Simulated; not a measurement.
# Minibands of CdBr2/SnSe2 superlattices, part 2 of 5

How do the layer thicknesses change the gap of CdBr2/SnSe2? The crystals are CdBr2 1T layers and SnSe2 1T layers, on a common net of side 3.84 Å (-4.0 % and +0.0 % against typed lattice constants near PBE's). Layer spacings come from each crystal relaxed along the normal on that net, and the joins take the mean spacing. The stacks are then relaxed. The first steps treat the bulk crystals alone. r2SCAN has lattice constants of its own, so the true strain differs.

r2SCAN+D3(BJ) DFT, plane waves, PAW files (the session's first sound run).

So far, gap on path (eV): step 3 (band edges, strain -0.04, crystal CdBr2 1T layers) 3.51.

## 4. Relaxing along the normal, strain 0, crystal SnSe2 1T layers

This step: r2SCAN+D3(BJ) DFT, plane waves, PAW files.

System of this step: SnSe2. Symmetry: P-3m1, No. 164, trigonal system. Conventional cell: a = 3.840 Å, b = 3.840 Å, c = 6.140 Å, α = 90.00°, β = 90.00°, γ = 120.00°. Nearest to Se lie 3 Sn at 2.73 Å. Nearest to Sn lie 6 Se at 2.73 Å. Farther neighbours and most contacts between anions are not listed.

The crystal is held to the common net and relaxed along the normal.

input.yaml

```yaml
crystal:
  lattice:
    - [3.84, 0.0, 0.0]
    - [-1.92, 3.3255375505, 0.0]
    - [0.0, 0.0, 6.14]
  atoms:
    - { symbol: Se, position: [0.3333333333, 0.6666666667, 0.0] }
    - { symbol: Sn, position: [0.0, 0.0, 0.2589576547] }
    - { symbol: Se, position: [0.6666666667, 0.3333333333, 0.5179153094] }
kpoints:
  mp_grid: { grid: [8, 8, 4] }
scf:
  occupations: { method: fixed }
  max_iter: 120
hamiltonian:
  xc: r2scan
  dispersion: d3bj
output: {}
relax:
  f_tol: 0.01
  max_steps: 40
  cell: { fix: [a, b, angles] }
```

Run with:

```sh
> dft run input.yaml --threads 4 --pin off --max-ram 10240MiB --backend cpu --events-out ev --progress --plain --runs-dir out
```

Numbers of over 12 decimals in the logs are rounded to 6 here.

The log of the run:

```text
[...]
Crystal: 3 atoms, lattice volume = 78.408 Å³
Basis set: ecut = 500 eV, 1985 PW (Γ), exchange–correlation on 120×120×180 points (64 copies of the dense FFT grid, shifted against one another)
Bands: 28, of which v1, the nominal top of the filled ones, is band 23 counted from 1 (22 counted from 0)
Symmetry: 12 space group operations
[...]
k-points: 35 of 256
[...]
SCF iter   1: F=—  HF=-16996.637217 eV  |F-HF|=—  |Δ(HF+E_count)|=         —  Δρ=6.70e-3  dr2=5.68e-2  dr2_τ=6.47e-3  ethr=1.77e-3  ⟨swp⟩=5.0  Hψ=3573  notcnv=0  defer=104
[...]
SCF iter   6: F=-16996.649177 eV  HF=-16996.649177 eV  |F-HF|=1.21e-8  |Δ(HF+E_count)|=   1.55e-6  Δρ=7.78e-6  dr2=5.35e-8  dr2_τ=6.73e-10  ethr=2.17e-10  ⟨swp⟩=3.6  Hψ=3954  notcnv=0
SCF 1 converged in 6 iterations: F = -16996.649177 eV  dr2 = 5.35e-8
[...]
relax step   1: F+E_penalty+E_count = -16996.64917658 eV  Δ(F+E_penalty+E_count) = +0.000e0 eV  max|allowed force component| = 2.394e-1 eV/Å  Δτ_max = 0.0000 Å  P = -0.937 GPa  Ω = 78.408 Å³  fix = [a, b, alpha, beta, gamma]  reactions: a -0.879, b -0.879 GPa  (6 SCF iters, dr2 threshold 1.00e-7 eV, accepted)
Crystal: 3 atoms, lattice volume = 79.331 Å³
[...]
SCF iter   6: F=-16996.619381 eV  HF=-16996.619381 eV  |F-HF|=1.46e-7  |Δ(HF+E_count)|=   1.31e-6  Δρ=1.59e-5  dr2=2.19e-7  dr2_τ=2.83e-9  ethr=6.52e-10  ⟨swp⟩=3.1  Hψ=3995  notcnv=0
SCF 2 converged in 6 iterations: F = -16996.619381 eV  dr2 = 2.19e-7
relax step   2: F+E_penalty+E_count = -16996.61938092 eV  Δ(F+E_penalty+E_count) = +2.980e-2 eV  max|allowed force component| = 6.275e-1 eV/Å  Δτ_max = 0.0969 Å  P = +1.827 GPa  Ω = 79.331 Å³  energy of the carried Pulay correction = -3.467e-5 eV  fix = [a, b, alpha, beta, gamma]  (6 SCF iters, dr2 threshold 3.00e-7 eV, rejected (line search))
Crystal: 3 atoms, lattice volume = 78.960 Å³
[...]
SCF iter   9: F=-16996.655433 eV  HF=-16996.655433 eV  |F-HF|=7.28e-12  |Δ(HF+E_count)|=  2.04e-10  Δρ=1.39e-7  dr2=1.87e-11  dr2_τ=6.26e-13  ethr=1.00e-12  ⟨swp⟩=6.7  Hψ=4650  notcnv=0
SCF 3 converged in 9 iterations: F = -16996.655433 eV  dr2 = 1.87e-11
relax step   3: F+E_penalty+E_count = -16996.65543315 eV  Δ(F+E_penalty+E_count) = -6.257e-3 eV  max|allowed force component| = 1.051e-2 eV/Å  Δτ_max = 0.0319 Å  P = -0.315 GPa  Ω = 78.960 Å³  energy of the carried Pulay correction = -2.078e-5 eV  fix = [a, b, alpha, beta, gamma]  reactions: a -0.493, b -0.493 GPa  (9 SCF iters, accepted)
[...]
relax step   4: F+E_penalty+E_count = -16996.65551459 eV  Δ(F+E_penalty+E_count) = -8.145e-5 eV  max|allowed force component| = 2.635e-3 eV/Å  Δτ_max = 0.0047 Å  P = -0.316 GPa  Ω = 79.160 Å³  energy of the carried Pulay correction = -2.826e-5 eV  fix = [a, b, alpha, beta, gamma]  reactions: a -0.495, b -0.495 GPa  (6 SCF iters, dr2 threshold 6.90e-9 eV, accepted)
Basis set: ecut = 500 eV, 1985 PW (Γ), exchange–correlation on 120×120×192 points (64 copies of the dense FFT grid, shifted against one another)
[...]
SCF iter   5: F=-16996.655544 eV  HF=-16996.655544 eV  |F-HF|=0.00e0  |Δ(HF+E_count)|=  1.09e-11  Δρ=6.69e-8  dr2=6.26e-12  dr2_τ=1.63e-13  ethr=1.00e-12  ⟨swp⟩=6.0  Hψ=4450  notcnv=0
SCF 5 converged in 5 iterations: F = -16996.655544 eV  dr2 = 6.26e-12
relax step   5: F+E_penalty+E_count = -16996.65554405 eV  Δ(F+E_penalty+E_count) = -2.946e-5 eV  max|allowed force component| = 2.630e-3 eV/Å  Δτ_max = 0.0000 Å  P = -0.315 GPa  Ω = 79.160 Å³  fix = [a, b, alpha, beta, gamma]  reactions: a -0.495, b -0.495 GPa  stress off target by 4.39e-2 GPa on what of the cell is left free  SCF on the basis re-selected at this cell (its energy is not comparable with the rows above)  (5 SCF iters)
[...]
SCF converged after 5 iterations
Free energy (F): -16996.655544 eV
[...]
Internal energy: -16996.655544 eV  (E = F + TS)
E sigma→0 (E₀):  -16996.655544 eV
Fermi energy:    7.447059 eV
[...]
--- Forces (eV/Å), atoms counted from 1 ---
  atom   1  Se     0.00000000     0.00000000    -0.00262954
  atom   2  Sn     0.00000000     0.00000000     0.00000000
  atom   3  Se     0.00000000    -0.00000000     0.00262954
  max |Σ_I F_I| component: 9.25e-18 eV/Å
--- Stress (GPa, compression-positive) ---
       -0.494605      -0.000000       0.000000
        0.000000      -0.494605      -0.000000
       -0.000000      -0.000000       0.043924
  P = ⅓ Tr σ = -0.3151 GPa (-3.151 kbar)
--- Relaxed structure (4 steps of the walk, 3 accepted, 1 SCFs on fresh bases) ---
[...]
cell:  # Å, volume = 79.1598 Å³
    - [3.840000, 0, 0]
    - [-1.920000, 3.325538, 0]
    - [0, 0, 6.198856]
  atoms:
    - { symbol: Se, position: [0.333333, 0.666667, 0.00596834] }
    - { symbol: Sn, position: [0, 0, 0.258958] }
    - { symbol: Se, position: [0.666667, 0.333333, 0.511947] }
```

It took 4.7 s on 4 threads of AMD EPYC 9R45, shared host; peak memory 0.7 GiB; 17 s of CPU time.

Relaxation path:

```csv
step,energy less that of the first step (eV),largest force component (eV/Å),pressure (GPa),volume (Å³)
1,0.0000,0.2394,-0.94,78.41
2,0.0298,0.6275,1.83,79.33
3,-0.0063,0.0105,-0.32,78.96
4,-0.0063,0.0026,-0.32,79.16
5*,-0.0064,0.0026,-0.32,79.16
```

Relaxation steps marked * repeat the geometry before them on a plane-wave basis chosen anew for their cell, so energy and pressure can jump there. Relaxation step 2 was tried and not accepted.

The run keeps the 12 symmetry operations that it works with, so distortions that break them were not tested.

```csv
"conventional cell, symmetrised",before,after,change
a (Å),3.840,3.840,-0.0 %
b (Å),3.840,3.840,-0.0 %
c (Å),6.140,6.199,+1.0 %
volume (Å³/atom),26.14,26.39,+1.0 %
```

The atoms that moved most (Å, as changes of fractional coordinates times the final cell):

```csv
atom,dx,dy,dz,length
Se3,0.000,0.000,-0.037,0.037
Se1,0.000,0.000,0.037,0.037
```

Final coordinates:

```xyz
3
Lattice="3.8400 0.0000 0.0000 -1.9200 3.3255 0.0000 0.0000 0.0000 6.1989" Properties=species:S:1:pos:R:3 pbc="T T T"
Se    0.0000    2.2170    0.0370
Sn    0.0000    0.0000    1.6052
Se    1.9200    1.1085    3.1735
```

Numbers from this step:

```yaml
free_energy: -16996.6555 eV
fermi_energy: 7.447 eV
pressure: -0.3151 GPa
```

The relaxation ends with a largest force component of 0.0026 eV/Å.

## 5. Band edges, strain 0, crystal SnSe2 1T layers

This step: r2SCAN DFT, plane waves, PAW files.

The band edges of the next crystal.

input.yaml

```yaml
crystal:
  lattice:
    - [3.84, 0.0, 0.0]
    - [-1.92, 3.3255375505, 0.0]
    - [0.0, 0.0, 6.1988564455]
  atoms:
    - { symbol: Se, position: [0.3333333333, 0.6666666667, 0.0059683438] }
    - { symbol: Sn, position: [0.0, 0.0, 0.2589576547] }
    - { symbol: Se, position: [0.6666666667, 0.3333333333, 0.5119469656] }
kpoints:
  mp_grid: { grid: [8, 8, 4] }
  band_path: { path: [VBM, CBM], npoints: 24 }
scf:
  occupations: { method: fixed }
  max_iter: 120
hamiltonian:
  xc: r2scan
output:
  eigenvalues: true
checkpoint:
  write: SnSe2.run
  compress: false
  write_wavefunctions: false
```

The log of the run:

```text
[...]
Crystal: 3 atoms, lattice volume = 79.160 Å³
Basis set: ecut = 500 eV, 1985 PW (Γ), exchange–correlation on 120×120×192 points (64 copies of the dense FFT grid, shifted against one another)
Bands: 28, of which v1, the nominal top of the filled ones, is band 23 counted from 1 (22 counted from 0)
Symmetry: 12 space group operations
[...]
k-points: 35 of 256
[...]
SCF iter   1: F=—  HF=-16996.146459 eV  |F-HF|=—  |Δ(HF+E_count)|=         —  Δρ=6.57e-3  dr2=5.67e-2  dr2_τ=6.89e-3  ethr=1.77e-3  ⟨swp⟩=5.0  Hψ=3577  notcnv=0  defer=102
[...]
SCF iter   6: F=-16996.159739 eV  HF=-16996.159739 eV  |F-HF|=1.06e-8  |Δ(HF+E_count)|=   1.54e-6  Δρ=7.24e-6  dr2=4.71e-8  dr2_τ=5.71e-10  ethr=2.17e-10  ⟨swp⟩=7.7  Hψ=4472  notcnv=0
SCF 1 converged in 6 iterations: F = -16996.159739 eV  dr2 = 4.71e-8
[...]
SCF converged after 6 iterations
Free energy (F): -16996.159739 eV
[...]
Internal energy: -16996.159739 eV  (E = F + TS)
E sigma→0 (E₀):  -16996.159739 eV
Fermi energy:    7.446969 eV
[...]
--- Band table (eV; the first three rows and the last of 35) ---
  k-point 0: bands = [... 19 lower, 6.8387, 7.1151, 7.1151, 7.4027, 8.8425, 10.9774, 12.4832, 12.4832, ... 1 higher]
  k-point 1: bands = [... 19 lower, 6.7771, 6.7771, 7.2065, 7.2065, 9.6784, 10.9679, 12.3422, 12.3422, ... 1 higher]
  k-point 2: bands = [... 19 lower, 6.7348, 6.7348, 7.2794, 7.2794, 10.2185, 10.9169, 12.2089, 12.2089, ... 1 higher]
  k-point 34: bands = [... 19 lower, 3.5101, 4.1497, 6.9778, 7.1067, 9.9253, 12.5873, 12.6317, 13.9679, ... 1 higher]
```

Elapsed: 3.2 s, on 4 threads; peak memory 0.63 GiB; 11 s of CPU time.

Numbers from this step:

```
free energy         : -16996.1597 eV
gap on the k-mesh   : 1.043 eV
gap on path         : 0.8898 eV, by band count; negative where bands overlap
edge places on path : 0, 0.7258 1/A along the path
```

Electronic bands along the path, in eV, zero at the Fermi level (highest filled level under fixed occupations); # counts the bands kept:

```csv
point,#3,#4,#5,#6,#7,#8,#9,#10
VBM,-1.78,-0.61,-0.45,0.04,2.47,4.48,4.66,5.48
halfway,-2.63,-1.92,-0.80,-0.24,1.71,4.80,5.96,6.91
CBM,-2.39,-2.19,-0.85,-0.58,0.93,4.69,5.86,6.44
```

The searched edges give 0.890 eV, under the 1.04 eV of the mesh, which misses an edge.

## 6. Relaxing the interfaces, stack CdBr2 3 / SnSe2 6, atomic layers of each crystal 3×6

This step: r2SCAN+D3(BJ) DFT, plane waves, PAW files.

System of this step: CdBr2 (3) / SnSe2 (6). The cell holds 9 atoms: 2 Br, 1 Cd, 4 Se and 2 Sn. Its edges and angles: a = 3.840 Å, b = 3.840 Å, c = 18.893 Å, α = 90.0°, β = 90.0°, γ = 120.0°. Regions: 0: CdBr2, 3 atoms (2 Br and 1 Cd); 1: SnSe2, 6 atoms (4 Se and 2 Sn). The structure's axis is c.

The stack is relaxed at a fixed cell, since the spacings at the joins were only estimated. The total length stays as laid.

input.yaml

```yaml
crystal:
  lattice:
    - [3.84, 0.0, 0.0]
    - [-1.92, 3.3255375505, 0.0]
    - [0.0, 0.0, 18.8928239489]
  atoms:
    - { symbol: Br, position: [0.3333333333, 0.6666666667, 0.0] }
    - { symbol: Cd, position: [0.0, 0.0, 0.0866703462] }
    - { symbol: Br, position: [0.6666666667, 0.3333333333, 0.1733406923] }
    - { symbol: Se, position: [0.3333333333, 0.6666666667, 0.3396097344] }
    - { symbol: Sn, position: [0.0, 0.0, 0.4226171463] }
    - { symbol: Se, position: [0.6666666667, 0.3333333333, 0.5056245583] }
    - { symbol: Se, position: [0.3333333333, 0.6666666667, 0.667716134] }
    - { symbol: Sn, position: [0.0, 0.0, 0.750723546] }
    - { symbol: Se, position: [0.6666666667, 0.3333333333, 0.8337309579] }
kpoints:
  mp_grid: { grid: [8, 8, 2] }
scf:
  occupations: { method: fixed }
  max_iter: 120
hamiltonian:
  xc: r2scan
  dispersion: d3bj
output:
  eigenvalues: false
  forces: true
relax:
  f_tol: 0.02
  max_steps: 40
```

The log of the run:

```text
[...]
settings of this run that can trade accuracy for cost: output.eigenvalues: false. Do not mix this run's numbers with those of runs without the same settings; the input reference describes each key
[...]
Crystal: 9 atoms, lattice volume = 241.263 Å³
Basis set: ecut = 500 eV, 5979 PW (Γ), exchange–correlation on 120×120×576 points (64 copies of the dense FFT grid, shifted against one another)
Bands: 76, of which v1, the nominal top of the filled ones, is band 63 counted from 1 (62 counted from 0)
Symmetry: 12 space group operations
[...]
k-points: 20 of 128
[...]
SCF iter   1: F=—  HF=-47850.673198 eV  |F-HF|=—  |Δ(HF+E_count)|=         —  Δρ=5.84e-3  dr2=1.34e-1  dr2_τ=3.41e-2  ethr=1.77e-3  ⟨swp⟩=4.5  Hψ=4656  notcnv=0  defer=220
[...]
SCF iter   6: F=-47850.712217 eV  HF=-47850.712219 eV  |F-HF|=1.83e-6  |Δ(HF+E_count)|=   8.59e-6  Δρ=4.32e-5  dr2=6.31e-6  dr2_τ=1.64e-7  ethr=7.94e-9  ⟨swp⟩=3.1  Hψ=5346  notcnv=0
SCF 1 converged in 6 iterations: F = -47850.712217 eV  dr2 = 6.31e-6
[...]
relax step   1: F+E_penalty+E_count = -47850.71221717 eV  Δ(F+E_penalty+E_count) = +0.000e0 eV  max|allowed force component| = 2.728e-2 eV/Å  Δτ_max = 0.0000 Å  (6 SCF iters, dr2 threshold 1.00e-5 eV, accepted)
[...]
SCF iter   8: F=-47850.706890 eV  HF=-47850.706890 eV  |F-HF|=5.33e-9  |Δ(HF+E_count)|=   2.55e-7  Δρ=3.68e-6  dr2=4.87e-8  dr2_τ=1.25e-9  ethr=7.94e-11  ⟨swp⟩=3.4  Hψ=5928  notcnv=0
SCF 2 converged in 8 iterations: F = -47850.706890 eV  dr2 = 4.87e-8
relax step   2: F+E_penalty+E_count = -47850.70688993 eV  Δ(F+E_penalty+E_count) = +5.327e-3 eV  max|allowed force component| = 6.146e-2 eV/Å  Δτ_max = 0.0952 Å  (8 SCF iters, rejected (line search))
SCF iter   1: F=—  HF=-47850.611593 eV  |F-HF|=—  |Δ(HF+E_count)|=         —  Δρ=5.72e-3  dr2=5.03e-2  dr2_τ=1.43e-1  ethr=3.92e-4  ⟨swp⟩=4.3  Hψ=3385  notcnv=0  defer=220
[...]
SCF iter   8: F=-47850.712961 eV  HF=-47850.712961 eV  |F-HF|=5.65e-9  |Δ(HF+E_count)|=   3.30e-7  Δρ=2.49e-6  dr2=1.34e-8  dr2_τ=4.90e-10  ethr=7.94e-11  ⟨swp⟩=3.0  Hψ=6000  notcnv=0
SCF 3 converged in 8 iterations: F = -47850.712961 eV  dr2 = 1.34e-8
relax step   3: F+E_penalty+E_count = -47850.71296074 eV  Δ(F+E_penalty+E_count) = -7.436e-4 eV  max|allowed force component| = 8.627e-3 eV/Å  Δτ_max = 0.0239 Å  (8 SCF iters, accepted)
[...]
SCF iter   2: F=-47850.712961 eV  HF=-47850.712961 eV  |F-HF|=6.00e-9  |Δ(HF+E_count)|=   6.56e-9  Δρ=1.51e-6  dr2=4.78e-9  dr2_τ=1.24e-10  ethr=1.07e-11  ⟨swp⟩=3.1  Hψ=4043  notcnv=0
SCF 4 converged in 2 iterations: F = -47850.712961 eV  dr2 = 4.78e-9
SCF converged after 2 iterations
Free energy (F): -47850.712961 eV
[...]
Internal energy: -47850.712961 eV  (E = F + TS)
E sigma→0 (E₀):  -47850.712961 eV
Fermi energy:    6.736097 eV
[...]
--- Forces (eV/Å), atoms counted from 1 ---
  atom   1  Br     0.00000000     0.00000000    -0.00115297
  atom   2  Cd     0.00000000     0.00000000     0.00000000
  atom   3  Br     0.00000000    -0.00000000     0.00115297
  atom   4  Se     0.00000000     0.00000000    -0.00798107
  atom   5  Sn    -0.00000000    -0.00000000     0.00176584
  atom   6  Se     0.00000000    -0.00000000     0.00863665
  atom   7  Se     0.00000000     0.00000000    -0.00863665
  atom   8  Sn     0.00000000     0.00000000    -0.00176584
  atom   9  Se     0.00000000    -0.00000000     0.00798107
  max |Σ_I F_I| component: 1.45e-19 eV/Å
--- Relaxed structure (3 steps of the walk, 2 accepted, 0 SCFs on fresh bases) ---
  F+E_penalty+E_count = -47850.71296074 eV   max|allowed force component| = 8.627e-3 eV/Å
  atoms:
    - { symbol: Br, position: [0.333333, 0.666667, 0.000145305] }
    - { symbol: Cd, position: [0, 0, 0.086670] }
    - { symbol: Br, position: [0.666667, 0.333333, 0.173195] }
    - { symbol: Se, position: [0.333333, 0.666667, 0.340873] }
    - { symbol: Sn, position: [7.048838746658459e-19, 0, 0.423735] }
    - { symbol: Se, position: [0.666667, 0.333333, 0.506673] }
    - { symbol: Se, position: [0.333333, 0.666667, 0.666668] }
    - { symbol: Sn, position: [-7.048838746658461e-19, 0, 0.749606] }
    - { symbol: Se, position: [0.666667, 0.333333, 0.832468] }
[...]
```

Elapsed: 10 s, on 4 threads; peak memory 1.5 GiB; 40 s of CPU time.

Step by step:

```csv
step,energy less that of the first step (eV),largest force component (eV/Å)
1,0.0000,0.0273
2,0.0053,0.0615
3,-0.0007,0.0086
```

Relaxation step 2 was tried and not accepted.

The run keeps the 12 symmetry operations that it works with, so distortions that break them were not tested.

The atoms that moved most (Å):

```csv
atom,dx,dy,dz,length
Se4,0.000,0.000,0.024,0.024
Se9,0.000,0.000,-0.024,0.024
Sn5,0.000,0.000,0.021,0.021
Sn8,0.000,0.000,-0.021,0.021
Se6,0.000,0.000,0.020,0.020
Se7,0.000,0.000,-0.020,0.020
```

Numbers from this step:

```
free energy  : -47850.7130 eV
Fermi energy : 6.736 eV
```

The largest force component on a free atom ends at 0.0086 eV/Å.

(Continued in part 3 of 5.)

[Logs are printed without paths, hosts, clocks, repeated set-up lines and the standing remarks that a program may print on its own settings, such as how far it seeks lower states.]

[Hosts, paths, dates, database ids (printed as entryN), source tags and the programs' standing remarks are cut or masked in the printed files.]
